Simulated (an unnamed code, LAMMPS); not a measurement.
# Settings and their price: liquid W at 5000 K (67 atoms)

Density of this cell: 16.8 g/cm³. The cell holds 67 atoms: 67 W. Its edges and angles: a = 10.683 Å, b = 10.683 Å, c = 10.683 Å, α = 90.0°, β = 90.0°, γ = 90.0°. 67 atoms (67 W) placed at random at 16.9 g/cm³, melted at 5000 K for 10 ps at fixed volume with the EAM W potential (Zhou et al., Acta Mater. 49, 4005 (2001)). Snapshot at the end of a hold of 10 ps at 5000 K and zero pressure.

Geometry: as built.

Reference run: Kohn-Sham DFT, PBE, PAW (set soft_2), plane waves (unnamed code), cutoff 420 eV, k-mesh 2×2×2, cold smearing of 0.15 eV.

| Item | Value |
| --- | --- |
| r.m.s. force component | 1.598 eV/Å |
| pressure | -1.424 GPa |
| spacing of highest filled and lowest empty level | 0.0134 eV |
| SCF cycles | 8 |
| time | 5.3 min on 4 threads of Arm Neoverse V2, shared host |

Variants, in no order:
A. cutoff 250 eV
B. Γ point alone
C. cutoff 300 eV

**Question.** Rank the variants by how far their forces lie from the reference's, least first.

C, A, B.

```tsv
variant	Δ force, r.m.s. (meV/Å)	share of r.m.s. force (%)
C. cutoff 300 eV	6.97	0.436
A. cutoff 250 eV	52.2	3.27
B. Γ point alone	231	14.4
```

[Logs are printed without paths, hosts, clocks, repeated set-up lines and the standing remarks that a program may print on its own settings, such as how far it seeks lower states.]

[Hosts, paths, dates, database ids (printed as entryN), source tags and the programs' standing remarks are cut or masked in the printed files.]
